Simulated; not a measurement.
# Quasiparticle gap of Al2Se3 (alpha (ferroelectric) quintuple layer), part 2 of 2

Wanted: the gap of Al2Se3 (alpha (ferroelectric) quintuple layer) with a many-body correction, and the time that it takes.

PBE, then G0W0 on it, plane waves, PAW. Known limits of the many-body steps: finite bands, screening cutoff and k mesh; no spin-orbit coupling in G0W0; screening cutoff under 40 eV in some runs; crude mesh.

So far. Step 3 (The PBE band structure): Over mesh and path the gap is 1.690 eV, from k = (0.100, 0.000, 0.000) to k = (0.500, 0.000, 0.000). The least direct gap found is 1.806 eV, at k = Γ. On the 6×6×1 mesh alone the same run gives 1.702 eV, so that mesh misses an edge of PBE: 1.702 − 1.690 = +0.012 eV. The program's warnings for this run: xc potential rough in thin density.

In doubt: masses and optical values from hybrid runs of this build are listed as unsure (in some of the runs), which bears on the screening that GW takes from such a start.

### Step 4. One-shot GW

G0W0 replaces the xc potential by a self-energy built once from the orbitals of the start. Levels are corrected in the window of bands that the input names, at points of the mesh.

This step: G0W0 on PBE, plane waves, PAW; PAW set soft_1.

The input, input.yaml:

```yaml
crystal:
  lattice:
    - [3.7897032775, 0.0, 0.0]
    - [-1.8948516388, 3.2819793111, 0.0]
    - [0.0, 0.0, 35.7]
  atoms:
    - { symbol: Se, position: [0.0, 0.0, 0.587686756] }
    - { symbol: Al, position: [0.3333333333, 0.6666666667, 0.5559933346] }
    - { symbol: Se, position: [0.3333333333, 0.6666666667, 0.490792555] }
    - { symbol: Al, position: [0.6666666667, 0.3333333333, 0.4464901811] }
    - { symbol: Se, position: [0.0, 0.0, 0.412313244] }
  periodic: [true, true, false]
kpoints:
  mp_grid: { grid: [6, 6, 1] }
hamiltonian:
  xc: pbe
  pseudopotentials: { kind: paw, paw: { folder: soft_1 } }
scf:
  occupations: { method: fixed }
  convergence: { dr2_threshold: 1.0e-10 }
gw:
  n_empty_bands: 528
  ecut_chi: 65.0
  qp_bands: [v2, c2]
  qp_kpoints: band_edges
  screening: { model: contour_deformation }
```

The run is started by

```
$ dft run input.yaml --threads 4 --pin off --max-ram 17510MiB --backend cpu --events-out ev --progress --plain --runs-dir out
```

Numbers of over 12 decimals in the logs are rounded to 6 here.

The log of the run:

```text
[...]
Crystal: 5 atoms, lattice volume = 444.027 Å³
Basis set: ecut = 420 eV, 8687 PW (Γ)
Bands: 33, of which v1, the nominal top of the filled ones, is band 27 counted from 1 (26 counted from 0)
Symmetry: 6 space group operations
[...]
k-points: 7 of 36 (time reversal used)
[...]
SCF iter   1: F=—  HF=-17486.974191 eV  |F-HF|=—  |Δ(HF+E_count)|=         —  Δρ=1.73e-2  dr2=2.75e0  ethr=3.10e-3  ⟨swp⟩=7.1  Hψ=964  notcnv=0  defer=26
[...]
SCF iter  13: F=-17486.375425 eV  HF=-17486.375425 eV  |F-HF|=5.82e-11  |Δ(HF+E_count)|=  3.71e-10  Δρ=3.88e-8  dr2=1.98e-11  ethr=1.00e-12  ⟨swp⟩=19.4  Hψ=1430  notcnv=0
SCF 1 converged in 13 iterations: F = -17486.375425 eV  dr2 = 1.98e-11
[...]
G₀W₀ screening: q 1/7
[... further progress lines ...]
SCF converged after 13 iterations
Free energy (F): -17486.375425 eV
[...]
Internal energy: -17486.375425 eV  (E = F + TS)
E sigma→0 (E₀):  -17486.375425 eV
Fermi energy:    -5.627555 eV
[...]
--- Band table (eV; the first three rows and the last of 7) ---
  k-point 0: bands = [... 23 lower, -6.0449, -6.0449, -5.6886, -5.6886, -3.8824, -2.5871 (-2.5871°), -1.6454 (-1.6455°), -1.2841, ... 2 higher]
  k-point 1: bands = [... 23 lower, -6.7948, -6.6183, -6.3266, -5.6276, -2.9629, -2.1682 (-2.1682°), -1.6864 (-1.6864°), -0.8591 (-0.8638°), ... 2 higher]
  k-point 2: bands = [... 23 lower, -7.6650, -7.2767, -6.3983, -5.8707, -3.5987, -2.9513, -2.2713, -0.8840 (-0.8840°), ... 2 higher]
  k-point 6: bands = [... 23 lower, -8.2791, -8.1308, -7.5078, -5.9436, -3.3623, -2.3643, -0.8650, -0.7361, ... 2 higher]
  ° read free of the cell's end (the report's vacuum.weakly_bound_levels)
--- G₀W₀: contour deformation, 6 samples at zero and on the imaginary axis and 2 off it, 36 q-points, 528 empty bands' worth ---
  eigenvalues of the whole cell's RPA ε∞ on this k-mesh (on a slab, of 1 + 4πα/V) = 1.2166, 2.6028, 2.6028; static W/v taken at q = 0 is 0.550019
  gw.qp_kpoints: band_edges: 6 of 7 stored k-points solved, in 1 pass; an edge of the gap read off the rows below is read off those points alone
    valence top: of the k-points left out ik 4 came nearest to being solved in a further pass, in band 27 (counted from 1, as in the quasiparticle table): it holds the edge there only if its correction is more favourable than any solved in that band by at least 0.532 eV; those differ by 0.075 eV
    conduction bottom: of the k-points left out ik 4 came nearest to being solved in a further pass, in band 28 (counted from 1, as in the quasiparticle table): it holds the edge there only if its correction is more favourable than any solved in that band by at least 1.391 eV; those differ by 0.234 eV
    ik  band        ε_KS         Σx   Σc(E_QP)       V_xc       Z   E_QP_lin       E_QP  E_QP is
     0    26     -5.6886   -17.4366     1.7627   -15.0040  0.7584    -6.3677    -6.3585  root
     0    27     -5.6886   -17.4366     1.7627   -15.0040  0.7584    -6.3677    -6.3585  root
     0    28     -3.8824    -8.7410    -3.2292   -12.7205  0.7876    -3.1226    -3.1321  root
     0    29     -2.5871    -8.3026    -3.4258   -12.4465  0.7850    -1.8596    -1.8690  root
     1    26     -6.3266   -16.5831     1.9794   -13.8571  0.7468    -7.0882    -7.0731  root
     1    27     -5.6276   -17.4410     1.7358   -15.0487  0.7607    -6.2925    -6.2840  root
     1    28     -2.9629    -8.2863    -3.4715   -12.5141  0.7793    -2.1951    -2.2067  root
     1    29     -2.1682    -7.7001    -3.5891   -11.9718  0.7733    -1.4755    -1.4857  root
     2    26     -6.3983   -16.5234     2.0140   -13.7695  0.7398    -7.1546    -7.1382  root
     2    27     -5.8707   -17.2420     1.8033   -14.7575  0.7582    -6.5616    -6.5519  root
     2    28     -3.5987    -6.9240    -3.4156   -10.9435  0.7830    -2.9885    -2.9949  root
     2    29     -2.9513    -7.5743    -3.4443   -11.6680  0.7798    -2.2943    -2.3020  root
     3    26     -6.3915   -16.4167     2.0107   -13.6648  0.7379    -7.1496    -7.1328  root
     3    27     -6.0166   -17.1571     1.8485   -14.6132  0.7566    -6.7224    -6.7120  root
     3    28     -3.9252    -7.0072    -3.2985   -10.8747  0.7844    -3.3509    -3.3563  root
     3    29     -3.4347    -7.5812    -3.3074   -11.5281  0.7835    -2.7883    -2.7952  root
     5    26     -6.8942   -16.6537     2.0070   -13.9186  0.7426    -7.6384    -7.6223  root
     5    27     -6.0726   -16.6389     1.9306   -13.9767  0.7471    -6.8178    -6.8040  root
     5    28     -3.1727    -7.2310    -3.3347   -11.1221  0.7779    -2.6108    -2.6163  root
     5    29     -2.5664    -8.5094    -3.4817   -12.7615  0.7735    -1.7834    -1.7960  root
     6    26     -7.5078   -16.7191     2.1404   -13.8469  0.7339    -8.2567    -8.2395  root
     6    27     -5.9436   -16.8305     1.9481   -14.1531  0.7471    -6.6864    -6.6728  root
     6    28     -3.3623    -6.5218    -3.3734   -10.4175  0.7806    -2.8353    -2.8400  root
     6    29     -2.3643    -8.1669    -3.5898   -12.5262  0.7720    -1.5817    -1.5949  root
```

Elapsed: 9.8 min, on 4 threads of Arm Neoverse V1, shared host; peak memory 6.3 GiB.

This step gave:

* bands summed: 555
* plane waves in the screening matrix: 557
* q-points in the mesh: 36
* G0W0 gap over the corrected points: 2.928 eV
* k of the valence top: 0, 0.1667, 0
* k of the conduction bottom: 0, -0.5, 0
* starting gap on the mesh: 1.702 eV
* Z at the valence top: 0.7607
* Z at the conduction bottom: 0.7844
* least direct G0W0 gap over the corrected points: 3.226 eV

Over 6 of 7 irreducible mesh points the G0W0 gap is 2.928 eV, from k = (0.000, 0.167, 0.000) to k = (0.000, -0.500, 0.000). The PBE gap of this run on the mesh is 1.702 eV. The two states that bound the G0W0 gap lie that far apart at the start, so the correction of the gap is 2.928 − 1.702 = +1.226 eV.

Labels follow the order of the start: v1 is the top filled band, c1 the lowest empty one; levels that stay degenerate share a row, the window can cut a multiplet, doubted levels are not marked in this list, bands outside the window were not corrected, and the list may be a part of the corrected levels. Levels before and after the correction, in eV, zero at the valence-band top of each column:

|  | conduction bottom | valence top |
| --- | --- | --- |
| Kohn-Sham | 1.70 | 0.00 |
| G0W0 | 2.93 | 0.00 |

```
                    level  occupation  energy (eV)
Kohn-Sham  (0 0.167 0) v2           2       -0.699
Kohn-Sham  (0 0.167 0) v1           2        0.000
Kohn-Sham  (0 0.167 0) c1           0        2.665
Kohn-Sham  (0 0.167 0) c2           0        3.459
Kohn-Sham   (0 -0.5 0) v2           2       -0.764
Kohn-Sham   (0 -0.5 0) v1           2       -0.389
Kohn-Sham   (0 -0.5 0) c1           0        1.702
Kohn-Sham   (0 -0.5 0) c2           0        2.193
     G0W0  (0 0.167 0) v2           2       -0.789
     G0W0  (0 0.167 0) v1           2        0.000
     G0W0  (0 0.167 0) c1           0        4.077
     G0W0  (0 0.167 0) c2           0        4.798
     G0W0   (0 -0.5 0) v2           2       -0.849
     G0W0   (0 -0.5 0) v1           2       -0.428
     G0W0   (0 -0.5 0) c1           0        2.928
     G0W0   (0 -0.5 0) c2           0        3.489
```

The parts of the quasiparticle energy for the two states that bound the G0W0 gap, in eV on the run's own scale (QP = start + Σx + Σc − Vxc, with Σc at the quasiparticle energy):

```csv
edge,k,band,start,Σx,Σc,Vxc,Z,QP
valence top,"(0.000, 0.167, 0.000)",27,−5.628,−17.441,1.736,−15.049,0.761,−6.284
conduction bottom,"(0.000, -0.500, 0.000)",28,−3.925,−7.007,−3.299,−10.875,0.784,−3.356
```

### Step 5. Spin-orbit coupling

This run has two-component orbitals with spin-orbit coupling.

This step: DFT, PBE with spin-orbit coupling, plane waves, PAW; PAW set soft_1.

The input, input.yaml:

```yaml
crystal:
  lattice:
    - [3.7897032775, 0.0, 0.0]
    - [-1.8948516388, 3.2819793111, 0.0]
    - [0.0, 0.0, 35.7]
  atoms:
    - { symbol: Se, position: [0.0, 0.0, 0.587686756] }
    - { symbol: Al, position: [0.3333333333, 0.6666666667, 0.5559933346] }
    - { symbol: Se, position: [0.3333333333, 0.6666666667, 0.490792555] }
    - { symbol: Al, position: [0.6666666667, 0.3333333333, 0.4464901811] }
    - { symbol: Se, position: [0.0, 0.0, 0.412313244] }
  periodic: [true, true, false]
kpoints:
  mp_grid: { grid: [9, 9, 1] }
  band_path:
    path:
      - [0, 0, 0]
      - [0.5, 0, 0]
      - [0.3333333333333, 0.3333333333333, 0]
      - [0, 0, 0]
    npoints: 10
hamiltonian:
  xc: pbe
  pseudopotentials: { kind: paw_fr, paw: { folder: soft_1 } }
scf:
  occupations: { method: fixed }
  n_extra_bands: 10
magnetization:
  noncollinear: true
  spin_orbit: true
output:
  eigenvalues: true
  forces: true
  stress: true
```

The log of the run:

```text
[...]
non-collinear run that drives no moment, with spin-orbit: no starting moment large enough to seed its density (crystal.atoms[].spin), no starting occupations that ask for one, no magnetisation constraint and no magnetic field, so the semilocal B_xc is pinned to zero
Crystal: 5 atoms, lattice volume = 444.027 Å³
Basis set: ecut = 420 eV, 8687 PW (Γ), exchange–correlation on 54×54×480 points (8 copies of the dense FFT grid, shifted against one another)
Bands: 64, of which v1, the nominal top of the filled ones, is band 54 counted from 1 (53 counted from 0)
Symmetry: 6 space group operations + 6 with time reversal
[...]
k-points: 12 of 81 (time reversal used)
Projection manifold: j_resolved (fully-relativistic pseudo-atomic orbitals)
[...]
SCF iter   1: F=—  HF=-17487.469271 eV  |F-HF|=—  |Δ(HF+E_count)|=         —  Δρ=1.73e-2  dr2=2.74e0  dr2_m=0.00e0 (ungated)  ethr=3.10e-3  |M|=0.00e0 ∫|m|=0.00e0 μB  |m|>n=0.0e0 m-floor=0.0e0 τ_xc=0.0e0  β_m=0.30  ⟨swp⟩=8.1  Hψ=3928  notcnv=0  defer=70
[...]
spin=Noncollinear: Resta preconditioning applied to the charge; magnetization (m_x, m_y, m_z) channels mix plain (no charge-response kernel on spin).
SCF iter   2: F=—  HF=-17487.045015 eV  |F-HF|=—  |Δ(HF+E_count)|=   4.24e-1  Δρ=1.14e-2  dr2=8.52e-1  dr2_m=0.00e0 (ungated)  ethr=3.10e-3  |M|=0.00e0 ∫|m|=0.00e0 μB  |m|>n=0.0e0 m-floor=0.0e0 τ_xc=0.0e0  β_m=0.37  ⟨swp⟩=4.5  Hψ=1173  notcnv=0  defer=70
[...]
SCF iter  10: F=-17486.877772 eV  HF=-17486.877772 eV  |F-HF|=1.99e-8  |Δ(HF+E_count)|=   2.57e-8  Δρ=1.98e-6  dr2=2.19e-8  dr2_m=0.00e0 (ungated)  ethr=1.85e-10  |M|=0.00e0 ∫|m|=0.00e0 μB  |m|>n=0.0e0 m-floor=0.0e0 τ_xc=0.0e0  ⟨swp⟩=26.0  Hψ=5957  notcnv=0
SCF 1 converged in 10 iterations: F = -17486.877772 eV  dr2 = 2.19e-8
[...]
SCF converged after 10 iterations
Magnetization: |M| = 0.0000 μB,  M = (+0.0000, +0.0000, +0.0000) μB
Absolute magnetization: 0.0000 μB (∫|m|)
  site 0: m = (+0.0000, +0.0000, +0.0000) μB, |m| = 0.0000 μB  (R = 1.02 Å)
  site 1: m = (+0.0000, +0.0000, +0.0000) μB, |m| = 0.0000 μB  (R = 0.96 Å)
  site 2: m = (+0.0000, +0.0000, +0.0000) μB, |m| = 0.0000 μB  (R = 0.96 Å)
  site 3: m = (+0.0000, +0.0000, +0.0000) μB, |m| = 0.0000 μB  (R = 1.03 Å)
  site 4: m = (+0.0000, +0.0000, +0.0000) μB, |m| = 0.0000 μB  (R = 1.03 Å)
Free energy (F): -17486.877772 eV
[...]
Internal energy: -17486.877772 eV  (E = F + TS)
E sigma→0 (E₀):  -17486.877772 eV
Fermi energy:    -5.565705 eV
[...]
--- Forces (eV/Å), atoms counted from 1 ---
  atom   1  Se     0.00000000    -0.00000000     0.00446484
  atom   2  Al     0.00000000    -0.00000000     0.00428749
  atom   3  Se     0.00000000     0.00000000    -0.00037789
  atom   4  Al     0.00000000     0.00000000     0.00325098
  atom   5  Se    -0.00000000     0.00000000    -0.01160206
  max |Σ_I F_I| component: 2.34e-5 eV/Å
--- 2D stress c σ (N/m, compression-positive) ---
       -0.039842       0.000000       0.000000
       -0.000000      -0.039842      -0.000000
        0.000000       0.000000       0.000000
  P = ½ c Tr σ = -0.0398 N/m
--- Band table (eV; the first three rows and the last of 12) ---
  k-point 0: bands = [... 50 lower, -5.7998, -5.7998, -5.5657, -5.5657, -3.8806, -3.8806, -2.5875 (-2.5875°), -2.5875 (-2.5875°), ... 6 higher]
  k-point 1: bands = [... 50 lower, -6.1448, -6.0660, -5.6026, -5.5916, -3.2601, -3.2257, -2.0989 (-2.0989°), -2.0640 (-2.0640°), ... 6 higher]
  k-point 2: bands = [... 50 lower, -6.4203, -6.3293, -5.6855, -5.6777, -3.0748, -3.0743, -2.3656, -2.3506, ... 6 higher]
  k-point 11: bands = [... 50 lower, -7.5741, -7.4436, -5.9763, -5.9177, -3.3880, -3.3397, -2.4001, -2.3343, ... 6 higher]
  ° read free of the cell's end (the report's vacuum.weakly_bound_levels)
```

The job ended after 87 s (4 threads; peak memory 2.4 GiB; 5.6 min of CPU time).

Numbers from this step:

```yaml
filled_bands: 54
gap: 1.639 eV
valence_top_at: Γ
conduction_bottom_at: M
least_direct_gap: 1.685 eV
cell_height: 35.7 Å
thickness_between_outer_atoms: 6.261 Å
ionisation_potential_top_face: 4.703 eV
electron_affinity_top_face: 3.064 eV
```

Over mesh and path the gap is 1.639 eV, from k = Γ to k = (0.500, 0.000, 0.000). The least direct gap found is 1.685 eV, at k = Γ. On the 9×9×1 mesh alone the same run gives 1.668 eV, so that mesh misses an edge of PBE+SOC: 1.668 − 1.639 = +0.029 eV. PBE+SOC against PBE: 1.639 − 1.690 = −0.051 eV. The runs also differ in mesh (6×6×1 and 9×9×1), and the valence top lies at another k point, so how much of this comes from spin-orbit coupling alone is not known.

### Step 6. The runs together

Each gap is the least one over the points named; times are wall times on shared hosts, not benchmarks. A G0W0 time includes the run's own self-consistent start. Rows marked * are further runs, not shown as steps, whose inputs differ from the G0W0 step on the same start in the columns given; solver thresholds can differ too. Symmetry makes (0.500, 0.000, 0.000) and (0.000, -0.500, 0.000) one point.

```
    level   mesh       files, cutoff  bands summed, screening                          points  gap (eV)            valence top       conduction bottom  least direct gap (eV)     time
      PBE  6×6×1  soft_1 PAW, 420 eV                        -                   mesh and path     1.690  (0.100, 0.000, 0.000)   (0.500, 0.000, 0.000)                  1.806    8.6 s
  PBE+SOC  9×9×1  soft_1 PAW, 420 eV                        -                   mesh and path     1.639                      Γ   (0.500, 0.000, 0.000)                  1.685     87 s
G0W0@PBE*  6×6×1  soft_1 PAW, 420 eV             113, 19.5 eV  6 of 7 irreducible mesh points     2.797  (0.000, 0.167, 0.000)  (0.000, -0.500, 0.000)                  3.106     38 s
G0W0@PBE*  6×6×1  soft_1 PAW, 420 eV               272, 39 eV  6 of 7 irreducible mesh points     2.800  (0.000, 0.167, 0.000)  (0.000, -0.500, 0.000)                  3.098    2 min
 G0W0@PBE  6×6×1  soft_1 PAW, 420 eV               555, 65 eV  6 of 7 irreducible mesh points     2.928  (0.000, 0.167, 0.000)  (0.000, -0.500, 0.000)                  3.226  9.8 min
G0W0@PBE*  9×9×1  soft_1 PAW, 420 eV               272, 39 eV  all 12 irreducible mesh points     2.849  (0.000, 0.111, 0.000)   (0.000, 0.444, 0.000)                  3.123    7 min
G0W0@PBE*  3×3×1  soft_1 PAW, 420 eV               272, 39 eV   all 3 irreducible mesh points     2.774                      Γ                       Γ                  2.774     32 s
```

### Step 7. What came out

```json
{"PBE gap over mesh and path": "1.690 eV, from k = (0.100, 0.000, 0.000) to k = (0.500, 0.000, 0.000)", "G0W0@PBE gap over 6 of 7 irreducible mesh points": "2.928 eV, from k = (0.000, 0.167, 0.000) to k = (0.000, -0.500, 0.000)", "PBE+SOC gap over mesh and path": "1.639 eV", "GW settings": "6×6×1 mesh, 528 empty bands, screening to 65 eV, PAW set soft_1 files", "known limits": "finite bands, screening cutoff and k mesh; no spin-orbit coupling in G0W0; screening cutoff under 40 eV in some runs; crude mesh"}
```

In words: Over 6 of 7 irreducible mesh points the G0W0 gap is 2.928 eV, from k = (0.000, 0.167, 0.000) to k = (0.000, -0.500, 0.000). The PBE gap of this run on the mesh is 1.702 eV. The two states that bound the G0W0 gap lie that far apart at the start, so the correction of the gap is 2.928 − 1.702 = +1.226 eV. The valence state moves by −6.284 − (−5.628) = −0.656 eV and the conduction state by −3.356 − (−3.925) = +0.569 eV, on the run's own scale; with 113 bands the edge states move by −0.118 and +0.977 eV, so the split between the edges depends on the bands and cutoff. Over mesh and path, PBE puts the valence top at k = (0.100, 0.000, 0.000), where no G0W0 correction was computed. The G0W0 gap over the whole zone is therefore not known from this run; at its settings it can only be equal to or under the 2.928 eV found, and no correction is carried over from another point. For the start itself the gap is 1.690 eV over mesh and path and 1.702 eV on the mesh of the G0W0 run. From 113 bands and 19.5 eV to 555 bands and 65 eV the gap moves by 2.928 − 2.797 = +0.131 eV (rung by rung 2.797, 2.800, 2.928 eV); bands and screening cutoff rise together, so their parts are not told apart. A line in one over the bands through the two highest rungs gives 2.928 + (2.928 − 2.800) × 272 / (555 − 272) = 3.051 eV, and through the pair below 2.800 + (2.800 − 2.797) × 113 / (272 − 113) = 2.802 eV. The two differ by 0.249 eV, not under the 0.030 eV asked, so the law does not hold well over these rungs and the limit is not known. With the 9×9×1 mesh in place of the 6×6×1 mesh and all else as in the G0W0@PBE row with 272 bands, the gap differs by 2.849 − 2.800 = +0.049 eV, and that of the start by 1.722 − 1.702 = +0.020 eV; an edge lies at another k point, so this need not be the shift of one pair of states. With the 3×3×1 mesh in place of the 6×6×1 mesh and all else as in the G0W0@PBE row with 272 bands, the gap differs by 2.774 − 2.800 = −0.026 eV, and that of the start by 1.794 − 1.702 = +0.092 eV; an edge lies at another k point, so this need not be the shift of one pair of states. G0W0 on other starts in this series, not shown as steps and not all at these settings: 3.111 eV on HSE06 (6×6×1, soft_1 PAW, 272 bands, 39 eV). PBE+SOC against PBE: 1.639 − 1.690 = −0.051 eV. The runs also differ in mesh (6×6×1 and 9×9×1), and the valence top lies at another k point, so how much of this comes from spin-orbit coupling alone is not known. What spin-orbit coupling does to the G0W0 levels was not computed, so no sum with the G0W0 gap is formed. The G0W0 runs are scalar-relativistic. G0W0 is shown with one set of atomic data (soft_1 PAW), so the error from the files is not known here. A screening cutoff under 40 eV is crude: G0W0@PBE with 113 bands at 19.5 eV and G0W0@PBE with 272 bands at 39 eV. The 3×3×1 mesh is crude for this cell: the images of its supercell lie only 11 Å apart. Failed or unusable runs on PBE in this series, left out of the table: G0W0@PBE (6×6×1 mesh, soft_1 PAW files, 420 eV, 970 empty bands) reached its time limit after 25 min.

[Paths, hosts, dates, memory and timing lines, banners, echoed tables and standing remarks are left out of the program output.]

[Logs are printed without paths, hosts, clocks, repeated set-up lines and the standing remarks that a program may print on its own settings, such as how far it seeks lower states.]

[Runs of the session that timed out or met a known fault of the program may be left out.]

[Cells called generated may have been cut or substituted from an entry of the Crystallography Open Database or the Materials Project.]

[Hosts, paths, dates, database ids (printed as entryN), source tags and the programs' standing remarks are cut or masked in the printed files.]
